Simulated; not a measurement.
# Simulated STM of W(210)

Aim: Tersoff-Hamann images and vacuum spectra of W(210).

Main program and level: unnamed code; plane-wave DFT, PBE, built-in PAW, in the first sound run; inputs show where later runs differ.

This is a report of a sequence of runs, with most program output left out.

## Step 1: Starting point

The cell holds 13 atoms: 13 W. Its edges and angles: a = 3.160 Å, b = 7.066 Å, c = 25.479 Å, α = 90.0°, β = 90.0°, γ = 90.0°. Vacuum lies along c.

## Step 2: Relaxation

The structure is relaxed first, because levels and dipoles at a surface follow the positions of the outer atoms.

Input file input.yaml:

```yaml
crystal:
  lattice:
    - [3.16, 0.0, 0.0]
    - [0.0, 7.06597481, 0.0]
    - [0.0, 0.0, 25.4791697707]
  atoms:
    - { symbol: W, position: [0.5, 0.1, 0.3336058465] }
    - { symbol: W, position: [0.0, 0.8, 0.3613382054] }
    - { symbol: W, position: [0.5, 0.5, 0.3890705643] }
    - { symbol: W, position: [0.0, 0.2, 0.4168029233] }
    - { symbol: W, position: [0.5, 0.9, 0.4445352822] }
    - { symbol: W, position: [0.0, 0.6, 0.4722676411] }
    - { symbol: W, position: [0.5, 0.3, 0.5] }
    - { symbol: W, position: [0.0, 0.0, 0.5277323589] }
    - { symbol: W, position: [0.5, 0.7, 0.5554647178] }
    - { symbol: W, position: [0.0, 0.4, 0.5831970767] }
    - { symbol: W, position: [0.5, 0.1, 0.6109294357] }
    - { symbol: W, position: [0.0, 0.8, 0.6386617946] }
    - { symbol: W, position: [0.5, 0.5, 0.6663941535] }
kpoints:
  mp_grid: { grid: [9, 4, 1] }
hamiltonian:
  xc: pbe
scf:
  occupations: { method: fermi_dirac, width: 0.1 }
  convergence: { dr2_threshold: 1.0e-08 }
efield:
  axis: 3
  dipole_correction: true
  ramp_position: 0.97
  ramp_width: 0.06
relax:
  f_tol: 0.015
  max_steps: 90
  constraints: [{ sites: [0, 1, 2, 3] }]
output:
  write_potential: true
  write_density: true
  volumetric_format: npy
```

The run is started by

```
$ dft run input.yaml --threads 4 --pin off --max-ram 6144MiB --backend cpu --events-out ev --progress --plain --runs-dir out
```

The job ended after 6.1 min (4 threads of Arm Neoverse N1, shared host; peak memory 1.7 GiB).

Step by step:

```csv
step,energy less that of the first step (eV),largest force component (eV/Å)
1,0.0000,1.7638
2,-0.1304,1.3305
3,-0.2348,0.1543
4,-0.2374,0.0858
5,-0.2387,0.0170
6,-0.2388,0.0063
```

The run keeps the 2 symmetry operations that it works with, so distortions that break them were not tested.

The atoms that moved most (Å):

| atom | dx | dy | dz | length |
| --- | --- | --- | --- | --- |
| W13 | 0.000 | 0.048 | -0.133 | 0.141 |
| W12 | 0.000 | -0.062 | -0.012 | 0.063 |
| W11 | 0.000 | -0.045 | 0.042 | 0.062 |
| W10 | 0.000 | -0.025 | 0.049 | 0.055 |
| W8 | 0.000 | -0.007 | 0.035 | 0.036 |
| W5 | 0.000 | -0.012 | -0.027 | 0.030 |
| W6 | 0.000 | -0.017 | -0.018 | 0.025 |
| W7 | 0.000 | -0.015 | 0.013 | 0.020 |

This step gave:

| Quantity | Value |
| --- | --- |
| energy at zero smearing | -134992.0748 eV |
| work function, upper face | 4.312 eV |
| work function, lower face | 4.272 eV |
| dipole along the normal | -0.004954 e·Å |
| step between the vacuum levels | 0.04015 eV |

The relaxation took 6 steps and lowered the energy by 0.24 eV; the largest force on the free atoms ends at 0.0063 eV/Å.

The work function of the upper face is 4.31 eV.

## Step 3: Band densities for the images

This step: plane-wave DFT, PBE, built-in PAW; Tersoff-Hamann images.

In the Tersoff-Hamann model the current follows the density of the states between the Fermi level and the bias, at the tip's place. That density is a faint tail, so the mesh is dense, empty bands are added and converged tightly, and narrow windows give the spectrum.

Input file input.yaml:

```yaml
crystal:
  lattice:
    - [3.16, 0.0, 0.0]
    - [0.0, 7.06597481, 0.0]
    - [0.0, 0.0, 25.4791697707]
  atoms:
    - { symbol: W, position: [0.5, 0.1, 0.3336058465] }
    - { symbol: W, position: [0.0, 0.8, 0.3613382054] }
    - { symbol: W, position: [0.5, 0.5, 0.3890705643] }
    - { symbol: W, position: [0.0, 0.2, 0.4168029233] }
    - { symbol: W, position: [0.5, 0.8983590041, 0.4434569875] }
    - { symbol: W, position: [0.0, 0.597590868, 0.4715535954] }
    - { symbol: W, position: [0.5, 0.2978702819, 0.5005024298] }
    - { symbol: W, position: [0.0, -0.0009566705, 0.5291146297] }
    - { symbol: W, position: [0.5, 0.6997767829, 0.5550578359] }
    - { symbol: W, position: [0.0, 0.3964032949, 0.5851073357] }
    - { symbol: W, position: [0.5, 0.0935987634, 0.61256581] }
    - { symbol: W, position: [0.0, 0.7912316616, 0.6381860737] }
    - { symbol: W, position: [0.5, 0.5067712586, 0.6611845548] }
kpoints:
  mp_grid: { grid: [20, 10, 1] }
hamiltonian:
  xc: pbe
scf:
  occupations: { method: fermi_dirac, width: 0.05 }
  convergence: { dr2_threshold: 1.0e-09 }
  n_extra_bands: 26
efield:
  axis: 3
  dipole_correction: true
  ramp_position: 0.97
  ramp_width: 0.06
output:
  band_densities:
    - { e_range: [-0.1, 0] }
    - { e_range: [-0.5, 0] }
    - { e_range: [-1.0, 0] }
    - { e_range: [0, 0.1] }
    - { e_range: [0, 0.5] }
    - { e_range: [0, 1.0] }
    - { e_range: [-2.0, -1.8] }
    - { e_range: [-1.8, -1.6] }
    - { e_range: [-1.6, -1.4] }
    - { e_range: [-1.4, -1.2] }
    - { e_range: [-1.2, -1.0] }
    - { e_range: [-1.0, -0.8] }
    - { e_range: [-0.8, -0.6] }
    - { e_range: [-0.6, -0.4] }
    - { e_range: [-0.4, -0.2] }
    - { e_range: [-0.2, 0.0] }
    - { e_range: [0.0, 0.2] }
    - { e_range: [0.2, 0.4] }
    - { e_range: [0.4, 0.6] }
    - { e_range: [0.6, 0.8] }
    - { e_range: [0.8, 1.0] }
    - { e_range: [1.0, 1.2] }
    - { e_range: [1.2, 1.4] }
    - { e_range: [1.4, 1.6] }
    - { e_range: [1.6, 1.8] }
    - { e_range: [1.8, 2.0] }
  band_residual_tolerance: 0.0001
  dos: { projected: true, e_range: [-5, 4] }
  write_potential: true
  write_density: true
  volumetric_format: npy
```

Run time: 9.9 min. Hardware: 4 threads; peak memory 4.6 GiB.

Numbers from this step:

* energy at zero smearing: -134992.0536 eV
* work function, upper face: 4.301 eV
* work function, lower face: 4.264 eV
* dipole along the normal: -0.004662 e·Å
* decay constant at -0.1 V: 1.099 Å⁻¹
* decay constant at -0.5 V: 1.125 Å⁻¹
* decay constant at -1 V: 1.140 Å⁻¹
* decay constant at +0.1 V: 1.063 Å⁻¹
* decay constant at +0.5 V: 1.068 Å⁻¹
* decay constant at +1 V: 1.004 Å⁻¹
* step between the vacuum levels: 0.03778 eV

Tip height over the top atom over a1 and a2. Constant current at the density 2.981e-04 e/Å^3, sample bias +0.5 V.

Ten even steps from '_' (2.18 Å) to '@' (3.36 Å):
```
....................::::::::::..................
::::::::::::::::::::::------::::::::::::::::::::
================================================
++++++++++++++++++++++++++++++++++++++++++++++++
************************************************
################################################
%%%%%%%%%%%%%%%%%%%%%%%%%%%%%%%%%%%%%%%%%%%%%%%%
@@@@@@@@@@@@@@@@@@@@@@@@@@@@@@@@@@@@@@@@@@@@@@@@
@@@@@@@@@@@@@@@@@@@@@@@@@@@@@@@@@@@@@@@@@@@@@@@@
@@@@@@@@@@@@@@@@@@@@@@@@@@@@@@@@@@@@@@@@@@@@@@@@
@@@@@@@@@@@@@@@@@@@@@@@@@@@@@@@@@@@@@@@@@@@@@@@@
@@@@@@@@@@@@@@@@@@@@@@@@@@@@@@@@@@@@@@@@@@@@@@@@
@@@@@@@@@@@@@@@@@@@@@@@@@@@@@@@@@@@@@@@@@@@@@@@@
%%%%%%%%%%%%%%%%%%%%%%%%%%%%%%%%%%%%%%%%%%%%%%%%
################################################
************************************************
++++++++++++++++++++++++++++++++++++++++++++++++
================================================
::::::::----------------------------------::::::
............::::::::::::::::::::::::::..........
__________..............::..............________
______________......................____________
________________..................______________
____________..........................__________
```
Columns: a1 from 0 to 0.958; rows upwards: a2 from 0 to 0.958.

Tip height over the top atom over a1 and a2. Constant current at the density 1.240e-05 e/Å^3, sample bias +0.5 V.

Values in Å, 12 rows by 16 columns, each cell a mean:
```
4.10 4.10 4.10 4.11 4.11 4.11 4.12 4.12 4.12 4.12 4.12 4.11 4.11 4.11 4.10 4.10
4.34 4.34 4.34 4.35 4.35 4.35 4.35 4.35 4.35 4.35 4.35 4.35 4.35 4.35 4.34 4.34
4.55 4.55 4.55 4.55 4.55 4.55 4.55 4.56 4.56 4.56 4.55 4.55 4.55 4.55 4.55 4.55
4.69 4.69 4.69 4.69 4.69 4.69 4.69 4.69 4.69 4.69 4.69 4.69 4.69 4.69 4.69 4.69
4.76 4.76 4.76 4.76 4.76 4.76 4.76 4.76 4.76 4.76 4.76 4.76 4.76 4.76 4.76 4.76
4.76 4.76 4.76 4.76 4.76 4.76 4.76 4.76 4.76 4.76 4.76 4.76 4.76 4.76 4.76 4.76
4.69 4.69 4.69 4.69 4.69 4.69 4.69 4.69 4.69 4.69 4.69 4.69 4.69 4.69 4.69 4.69
4.56 4.56 4.56 4.56 4.56 4.56 4.56 4.56 4.56 4.56 4.56 4.56 4.56 4.56 4.56 4.56
4.36 4.36 4.36 4.36 4.36 4.37 4.37 4.37 4.37 4.37 4.37 4.37 4.36 4.36 4.36 4.36
4.13 4.13 4.14 4.14 4.14 4.14 4.15 4.15 4.15 4.15 4.15 4.14 4.14 4.14 4.13 4.13
3.94 3.95 3.95 3.96 3.96 3.97 3.97 3.98 3.98 3.98 3.97 3.97 3.96 3.95 3.95 3.94
3.92 3.93 3.93 3.94 3.94 3.95 3.95 3.96 3.96 3.96 3.95 3.95 3.94 3.93 3.93 3.93
```
Columns: a1 from 0 to 0.958; rows upwards: a2 from 0 to 0.958.

Tip height over the top atom over a1 and a2. Constant current at the density 1.771e-06 e/Å^3, sample bias -0.1 V.

Ten even steps from '_' (3.73 Å) to '@' (4.79 Å):
```
____________..........................__________
....::::::::::::::::::::::::::::::::::::::::::..
------------------------------------------------
====++++++++++++++++++++++++++++++++++++++++++==
************************************************
################################################
%%%%%%%%%%%%%%%%%%%%%%%%%%%%%%%%%%%%%%%%%%%%%%%%
%%%%%%%%%%%%%%%%%%%%%%%%%%%%%%%%%%%%%%%%%%%%%%%%
@@@@@@@@@@@@@@@@@@@@@@@@@@@@@@@@@@@@@@@@@@@@@@@@
@@@@@@@@@@@@@@@@@@@@@@@@@@@@@@@@@@@@@@@@@@@@@@@@
@@@@@@@@@@@@@@@@@@@@@@@@@@@@@@@@@@@@@@@@@@@@@@@@
@@@@@@@@@@@@@@@@@@@@@@@@@@@@@@@@@@@@@@@@@@@@@@@@
@@@@@@@@@@@@@@@@@@@@@@@@@@@@@@@@@@@@@@@@@@@@@@@@
@@@@@@@@@@@@@@@@@@@@@@@@@@@@@@@@@@@@@@@@@@@@@@@@
%%%%%%%%%%%%%%%%%%%%%%%%%%%%%%%%%%%%%%%%%%%%%%%%
%%%%%%%%%%%%%%%%%%%%%%%%%%%%%%%%%%%%%%%%%%%%%%%%
################################################
************************************************
++++++++++++++++++++++++++++++++++++++++++++++++
------------------==============----------------
::::::::::::::::::::::::::::::::::::::::::::::::
................................................
______________________......____________________
________________________________________________
```
Columns: a1 from 0 to 0.958; rows upwards: a2 from 0 to 0.958.

Tip height over the top atom over a1 and a2. Constant current at the density 4.399e-04 e/Å^3, sample bias -1 V.

Ten even steps from '_' (2.53 Å) to '@' (3.29 Å):
```
::::::::::::::::::::::::::::::::::::::::::::::::
------------------::::::::::::::----------------
================------------------==============
++++++++++++++++++++==========++++++++++++++++++
************************************************
################################################
%%%%%%%%%%%%%%%%%%##############%%%%%%%%%%%%%%%%
@@@@@@@@@@%%%%%%%%%%%%%%%%%%%%%%%%%%%%%%@@@@@@@@
@@@@@@@@@@@@@@@@@@@@@@@@@@@@@@@@@@@@@@@@@@@@@@@@
@@@@@@@@@@@@@@@@@@@@@@@@@@@@@@@@@@@@@@@@@@@@@@@@
@@@@@@@@@@@@@@@@@@@@@@@@@@@@@@@@@@@@@@@@@@@@@@@@
@@@@@@@@@@@@@@@@@@@@%%%%%%%%%%@@@@@@@@@@@@@@@@@@
@@@@@@@@@@%%%%%%%%%%%%%%%%%%%%%%%%%%%%%%@@@@@@@@
%%%%%%%%%%%%##########################%%%%%%%%%%
############**************************##########
++++++++++++++++++++++++++++++++++++++++++++++++
==============----------------------============
::::::::::::::::::::::::::::::::::::::::::::::::
................................................
________________________________________________
________________________________________________
________________________________________________
________________________________________________
................................................
```
Columns: a1 from 0 to 0.958; rows upwards: a2 from 0 to 0.958.

Density over a1 and a2. Constant height 4.5 Å over the top atom, sample bias +1 V.

Values in units of 1e-4 e/Å³, 12 rows by 16 columns, each cell a mean:
```
0.2 0.2 0.2 0.2 0.2 0.2 0.2 0.2 0.2 0.2 0.2 0.2 0.2 0.2 0.2 0.2
0.3 0.3 0.3 0.3 0.3 0.3 0.3 0.3 0.3 0.3 0.3 0.3 0.3 0.3 0.3 0.3
0.4 0.4 0.4 0.4 0.4 0.4 0.4 0.4 0.4 0.4 0.4 0.4 0.4 0.4 0.4 0.4
0.7 0.7 0.7 0.7 0.7 0.7 0.7 0.7 0.7 0.7 0.7 0.7 0.7 0.7 0.7 0.7
0.9 0.9 0.9 0.9 0.9 0.9 0.9 0.9 0.9 0.9 0.9 0.9 0.9 0.9 0.9 0.9
1.0 1.0 1.0 1.0 1.0 1.1 1.1 1.1 1.1 1.1 1.1 1.1 1.0 1.0 1.0 1.0
1.0 1.0 1.0 1.0 1.0 1.0 1.1 1.1 1.1 1.1 1.0 1.0 1.0 1.0 1.0 1.0
0.9 0.9 0.9 0.9 0.9 0.9 0.9 0.9 0.9 0.9 0.9 0.9 0.9 0.9 0.9 0.9
0.6 0.6 0.6 0.6 0.6 0.6 0.6 0.6 0.6 0.6 0.6 0.6 0.6 0.6 0.6 0.6
0.4 0.4 0.4 0.4 0.4 0.4 0.4 0.4 0.4 0.4 0.4 0.4 0.4 0.4 0.4 0.4
0.2 0.2 0.2 0.2 0.2 0.2 0.2 0.2 0.2 0.2 0.2 0.2 0.2 0.2 0.2 0.2
0.2 0.2 0.2 0.2 0.2 0.2 0.2 0.2 0.2 0.2 0.2 0.2 0.2 0.2 0.2 0.2
```
Columns: a1 from 0 to 0.958; rows upwards: a2 from 0 to 0.958.

Local density of states 4 A over the top atom against energy, zero at the Fermi level; values in e/(Å³ eV):

```
energy (eV)  mean over the cell  over W (atom 13)
      -1.90              9.0e-6            1.3e-5
      -1.70              8.0e-6            1.2e-5
      -1.50              1.3e-5            2.0e-5
      -1.30              1.5e-5            2.3e-5
      -1.10              1.8e-5            2.8e-5
      -0.90              3.4e-5            4.5e-5
      -0.70              4.5e-5            5.8e-5
      -0.50              4.3e-5            6.0e-5
      -0.30              5.5e-5            8.5e-5
      -0.10              5.6e-5            1.1e-4
      -0.05              5.4e-5            1.1e-4
       0.05              7.3e-5            1.4e-4
       0.10              7.1e-5            1.3e-4
       0.30              6.6e-5            1.2e-4
       0.50              1.2e-4            2.3e-4
       0.70              2.1e-4            4.4e-4
       0.90              3.1e-4            6.6e-4
       1.10              1.7e-4            3.6e-4
       1.30              1.8e-4            3.7e-4
       1.50              1.7e-4            3.7e-4
       1.70              1.7e-4            4.0e-4
       1.90              1.8e-4            4.4e-4
```

States from -0.1 to 0 eV. Planar mean of the window's density against height over the top atom:

| height over the top atom (Å) | planar mean of the window's density (e/Å³) |
| --- | --- |
| 1.50 | 9.0e-4 |
| 1.75 | 5.8e-4 |
| 2.00 | 3.6e-4 |
| 2.25 | 2.2e-4 |
| 2.50 | 1.3e-4 |
| 2.75 | 7.9e-5 |
| 3.00 | 4.7e-5 |
| 3.25 | 2.7e-5 |
| 3.50 | 1.6e-5 |
| 3.75 | 9.3e-6 |
| 4.00 | 5.4e-6 |
| 4.25 | 3.1e-6 |
| 4.50 | 1.8e-6 |
| 4.75 | 1.0e-6 |
| 5.00 | 5.8e-7 |
| 5.25 | 3.3e-7 |
| 5.50 | 1.9e-7 |
| 5.75 | 1.1e-7 |
| 6.00 | 6.0e-8 |
| 6.25 | 3.4e-8 |
| 6.50 | 1.9e-8 |
| 6.75 | 1.1e-8 |
| 7.00 | 6.2e-9 |

Projected DOS per atom over height of the atomic layer and energy from the Fermi level. Layers: W W W W W W W W W W W W W from below.

Ten even steps from '_' (0.33 states/eV) to '@' (1.82 states/eV), each cell a mean:
```
--####%%%%##%%**%%@@****==
--##--**##++++==##**==**==
++++==++++++++++**++++++++
**==**++******++++++++==**
%%++====++==============**
%%++==::--::::::--::--++##
@@++--::::..::::::::==++%%
%%--==....__::__....==::++
%%----______________==--++
@@====..__..__..__..==--##
##--==________..____==--**
##++==....::..::....++==++
##****--::--==------##****
%%##%%++++++**++====%%**##
**##**++++====++++++++****
**%%**####++**++++****%%##
--++##%%**@@%%@@##@@**##++
::--::******++**##**::----
::....==::::::::::==..::--
::--::----::--::----::----
..::========----====----::
..::--++**======**==::--..
```
Columns: height of the atomic layer (Å) from 8.5 to 16.8 (not evenly spaced); rows upwards: energy from the Fermi level (eV) from -4.97 to 3.01.

(Part 1 of 2 ends here.)

[Logs are printed without paths, hosts, clocks, repeated set-up lines and the standing remarks that a program may print on its own settings, such as how far it seeks lower states.]

[Hosts, paths, dates, database ids (printed as entryN), source tags and the programs' standing remarks are cut or masked in the printed files.]
